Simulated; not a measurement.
# Simulated STM of Ir(110)-(2x1)-As, longbridge site, part 4 of 4

What would an STM show on Ir(110)-(2x1)-As, longbridge site at several biases?

Plane-wave DFT, PBE, built-in PAW (the session's first sound run).

So far, work function, upper face (eV): step 2 (relaxing the slab, PBE) 4.41; step 3 (images and spectra, PBE) 4.38; step 4 (another functional: hamiltonian.xc = "r2scan") 4.49; step 5 (another functional: hamiltonian.xc = "lda") 4.64.

## (7) Varying the input: efield.amplitude = 0.02

Level of this step: plane-wave DFT, PBE, built-in PAW; Tersoff-Hamann images.

Another changed input: it repeats the earlier run that gave the images with efield.amplitude to 0.02; its output block differs too.

Input file input.yaml:

```yaml
crystal:
  lattice:
    - [3.84, 0.0, 0.0]
    - [0.0, 5.4305800795, 0.0]
    - [0.0, 0.0, 24.2592407916]
  atoms:
    - { symbol: Ir, position: [0.0, 0.0, 0.3503819461] }
    - { symbol: Ir, position: [0.0, 0.5, 0.3503819461] }
    - { symbol: Ir, position: [0.5, 0.25, 0.4063459819] }
    - { symbol: Ir, position: [0.5, 0.75, 0.4063459819] }
    - { symbol: Ir, position: [0.0, 0.0, 0.461207398] }
    - { symbol: Ir, position: [0.0, 0.5, 0.4605030433] }
    - { symbol: Ir, position: [0.5, 0.2527950335, 0.5194926035] }
    - { symbol: Ir, position: [0.5, 0.7472049665, 0.5194926035] }
    - { symbol: Ir, position: [0.0, 0.0, 0.5735051888] }
    - { symbol: Ir, position: [0.0, 0.5, 0.5704714755] }
    - { symbol: As, position: [0.5, 0.0, 0.6313501386] }
kpoints:
  mp_grid: { grid: [16, 12, 1] }
hamiltonian:
  xc: pbe
scf:
  occupations: { method: fermi_dirac, width: 0.05 }
  convergence: { dr2_threshold: 1.0e-09 }
  n_extra_bands: 23
efield:
  axis: 3
  dipole_correction: true
  ramp_position: 0.97
  ramp_width: 0.06
  amplitude: 0.02
output:
  band_densities: [{ e_range: [-0.4, 0] }, { e_range: [0, 0.4] }]
  write_potential: true
  write_density: true
  volumetric_format: npy
```

Started as:

```sh
dft run input.yaml --threads 4 --pin off --max-ram 6144MiB --backend cpu --events-out ev --progress --plain --runs-dir out
```

Numbers of over 12 decimals in the logs are rounded to 6 here.

The program printed:

```text
[...]
Crystal: 11 atoms, lattice volume = 505.888 Å³
Basis set: ecut = 420 eV, 9923 PW (Γ)
Bands: 116, of which v1, the nominal top of the filled ones, is band 93 counted from 1 (92 counted from 0)
Symmetry: 4 space group operations
[...]
k-points: 63 of 192
[...]
SCF iter   1: F=—  HF=-124205.151959 eV  |F-HF|=—  |Δ(HF+E_count)|=         —  Δρ=2.79e-2  dr2=1.15e1  ethr=3.10e-3  p=0.021 e·Å  D=7.43e-3 V/Å  ΔV_dip=-0.18 eV  dr2_dipole=5.87e-1  V_vac-E_F(+/−)=6.64/6.38 eV  ⟨swp⟩=8.1  Hψ=31933  notcnv=0  defer=214
[...]
SCF iter  13: F=-124203.112917 eV  HF=-124203.112917 eV  |F-HF|=5.09e-10  |Δ(HF+E_count)|=   2.34e-9  Δρ=1.52e-7  dr2=1.79e-10  ethr=1.00e-12  p=0.086 e·Å  D=3.06e-2 V/Å  ΔV_dip=-0.74 eV  dr2_dipole=9.75e-12  V_vac-E_F(+/−)=4.51/4.81 eV  ⟨swp⟩=14.6  Hψ=25159  notcnv=0
SCF 1 converged in 13 iterations: F = -124203.112917 eV  dr2 = 1.79e-10
[...]
SCF converged after 13 iterations
Free energy (F): -124203.112917 eV
[...]
Internal energy: -124203.000247 eV  (E = F + TS)
E sigma→0 (E₀):  -124203.056582 eV
Entropy (-TS):   -0.112670 eV (-10.243 meV/atom)
Fermi energy:    4.473572 eV
Dipole field:    D = 0.030615 V/Å  (p = 0.085590 e·Å, saw-weighted, corrected)
Work function:   not extracted (applied field tilts the vacuum); planar V_es + V_field profile in the machine report
[...]
--- Band table (eV; the first three rows and the last of 63) ---
  k-point 0: bands = [... 89 lower, 4.4518, 4.4801, 4.6613, 4.9560, 5.0068, 5.0815, 5.2006, 5.2671, ... 19 higher]
  k-point 1: bands = [... 89 lower, 4.4150, 4.5269, 4.6778, 4.8919, 4.9624, 5.1305, 5.1511, 5.2021, ... 19 higher]
  k-point 2: bands = [... 89 lower, 4.3403, 4.5601, 4.6615, 4.7244, 4.7941, 5.0156, 5.0857, 5.1164, ... 19 higher]
  k-point 62: bands = [... 89 lower, 3.4469, 3.5561, 3.7072, 4.1535, 4.2445, 4.2668, 4.5440, 4.7274, ... 19 higher]
--- Band densities, each state counted as filled ---
  window                                       electrons  max residual (eV)  cut levels
  e_range: [-0.4, 0]                            5.218750             4.4e-6           0
  e_range: [0, 0.4]                             6.104167             3.8e-5           0
```

The job ended after 2.5 min (4 threads of Arm Neoverse V2, shared host; peak memory 3.9 GiB; 10 min of CPU time).

Numbers from this step:

```
energy at zero smearing  : -124203.0566 eV
dipole along the normal  : 0.08559 e·Å
decay constant at -0.4 V : 1.220 Å⁻¹
decay constant at +0.4 V : 1.123 Å⁻¹
```

Tip height over the top atom over a1 and a2. Constant current at the density 2.537e-05 e/Å^3, sample bias -0.4 V.

Values in Å, 12 rows by 16 columns, each cell a mean:
```
2.72 2.81 2.96 3.10 3.20 3.28 3.34 3.37 3.38 3.36 3.32 3.25 3.17 3.04 2.90 2.77
2.67 2.76 2.89 3.02 3.13 3.21 3.27 3.30 3.30 3.29 3.24 3.18 3.09 2.97 2.83 2.71
2.60 2.67 2.78 2.91 3.01 3.09 3.14 3.17 3.18 3.16 3.12 3.06 2.97 2.85 2.73 2.63
2.51 2.55 2.64 2.74 2.83 2.90 2.95 2.98 2.99 2.97 2.93 2.88 2.80 2.70 2.60 2.53
2.45 2.48 2.53 2.61 2.68 2.73 2.78 2.80 2.81 2.80 2.76 2.71 2.65 2.57 2.51 2.46
2.42 2.44 2.48 2.54 2.59 2.63 2.67 2.69 2.70 2.69 2.66 2.62 2.57 2.51 2.46 2.43
2.44 2.46 2.50 2.57 2.63 2.68 2.72 2.75 2.75 2.74 2.71 2.66 2.61 2.54 2.49 2.45
2.48 2.52 2.59 2.69 2.77 2.83 2.89 2.91 2.92 2.90 2.87 2.81 2.74 2.65 2.56 2.50
2.56 2.62 2.72 2.84 2.93 3.01 3.06 3.09 3.10 3.08 3.04 2.98 2.90 2.78 2.67 2.58
2.65 2.73 2.85 2.99 3.09 3.17 3.23 3.26 3.26 3.25 3.21 3.14 3.05 2.93 2.80 2.68
2.70 2.80 2.93 3.08 3.18 3.26 3.32 3.35 3.35 3.34 3.30 3.23 3.14 3.02 2.88 2.75
2.73 2.83 2.97 3.12 3.22 3.30 3.36 3.39 3.39 3.38 3.34 3.27 3.18 3.06 2.92 2.78
```
Columns: a1 from 0 to 0.963; rows upwards: a2 from 0 to 0.95.

Tip height over the top atom over a1 and a2. Constant current at the density 6.920e-05 e/Å^3, sample bias +0.4 V.

Values in Å, 12 rows by 16 columns, each cell a mean:
```
2.86 2.91 2.99 3.08 3.16 3.22 3.27 3.30 3.30 3.29 3.25 3.20 3.13 3.04 2.95 2.88
2.82 2.86 2.94 3.03 3.10 3.17 3.21 3.24 3.24 3.23 3.19 3.14 3.07 2.99 2.90 2.84
2.76 2.80 2.86 2.94 3.01 3.07 3.12 3.14 3.15 3.13 3.10 3.05 2.98 2.91 2.83 2.78
2.70 2.73 2.77 2.83 2.88 2.93 2.97 2.99 3.00 2.99 2.96 2.91 2.86 2.80 2.75 2.71
2.67 2.68 2.71 2.75 2.78 2.82 2.85 2.86 2.87 2.86 2.84 2.80 2.77 2.73 2.70 2.68
2.66 2.67 2.68 2.70 2.73 2.75 2.77 2.78 2.79 2.78 2.76 2.74 2.72 2.69 2.67 2.66
2.67 2.67 2.69 2.72 2.75 2.78 2.81 2.82 2.83 2.82 2.80 2.77 2.74 2.71 2.69 2.67
2.69 2.71 2.74 2.79 2.84 2.89 2.92 2.94 2.95 2.94 2.91 2.87 2.82 2.77 2.73 2.70
2.73 2.76 2.82 2.89 2.96 3.01 3.05 3.08 3.08 3.07 3.04 2.99 2.93 2.86 2.79 2.75
2.80 2.84 2.91 3.00 3.07 3.13 3.18 3.21 3.21 3.20 3.16 3.11 3.05 2.96 2.88 2.82
2.85 2.89 2.97 3.07 3.14 3.21 3.25 3.28 3.28 3.27 3.24 3.18 3.11 3.02 2.94 2.87
2.87 2.92 3.00 3.10 3.18 3.24 3.29 3.31 3.32 3.31 3.27 3.22 3.15 3.06 2.97 2.90
```
Columns: a1 from 0 to 0.963; rows upwards: a2 from 0 to 0.95.

| quantity | this run | earlier run | difference |
| --- | --- | --- | --- |
| dipole along the normal (e·Å) | 0.08559 | 0.06405 | 0.022 |
| decay constant at -0.4 V (Å⁻¹) | 1.220 | 1.211 | 0.0087 |
| corrugation at -0.4 V, setpoint from 3 Å (Å) | 0.9792 | 0.9808 | -0.0017 |
| decay constant at +0.4 V (Å⁻¹) | 1.123 | 1.114 | 0.0095 |
| corrugation at +0.4 V, setpoint from 3 Å (Å) | 0.6648 | 0.6663 | -0.0015 |

The applied field differs between the two, so the dipoles differ in any case.

## (8) What came out

- work function: 4.38 eV
- filled states, sample bias -0.05 V, setpoint the mean density at 3 Å: corrugation 0.84 Å, highest over As
- filled states, sample bias -0.05 V, setpoint the mean density at 5 Å: corrugation 0.38 Å, highest over As
- filled states, sample bias -0.4 V, setpoint the mean density at 3 Å: corrugation 0.98 Å, highest over As
- filled states, sample bias -0.4 V, setpoint the mean density at 5 Å: corrugation 0.50 Å, highest over As
- filled states, sample bias -1.2 V, setpoint the mean density at 3 Å: corrugation 1.1 Å, highest over As
- filled states, sample bias -1.2 V, setpoint the mean density at 5 Å: corrugation 0.58 Å, highest over As
- empty states, sample bias +0.05 V, setpoint the mean density at 3 Å: corrugation 0.79 Å, highest over As
- empty states, sample bias +0.05 V, setpoint the mean density at 5 Å: corrugation 0.35 Å, highest over As
- empty states, sample bias +0.4 V, setpoint the mean density at 3 Å: corrugation 0.67 Å, highest over As
- empty states, sample bias +0.4 V, setpoint the mean density at 5 Å: corrugation 0.27 Å, highest over As
- empty states, sample bias +1.2 V, setpoint the mean density at 3 Å: corrugation 0.79 Å, highest over As
- empty states, sample bias +1.2 V, setpoint the mean density at 5 Å: corrugation 0.33 Å, highest over As

The bright spots lie over As in the filled states and over As in the empty states, with corrugations from 0.27 to 1.1 Å. Between 3 and 5 Å the density falls as exp(−2κz) with κ from 1.07 to 1.24 Å⁻¹, so the current drops by a factor of 8.5 to 12 per ångström. Windows of 0.1 eV or less hold few states of the mesh, so their images are sensitive to sampling. The Tersoff-Hamann model takes an s-wave tip and leaves out forces between tip and sample. The in-plane cell was held at the value typed in, not relaxed. Spin-orbit coupling is left out, which matters for the bands of elements this heavy.

[Logs are printed without paths, hosts, clocks, repeated set-up lines and the standing remarks that a program may print on its own settings, such as how far it seeks lower states.]

[Hosts, paths, dates, database ids (printed as entryN), source tags and the programs' standing remarks are cut or masked in the printed files.]
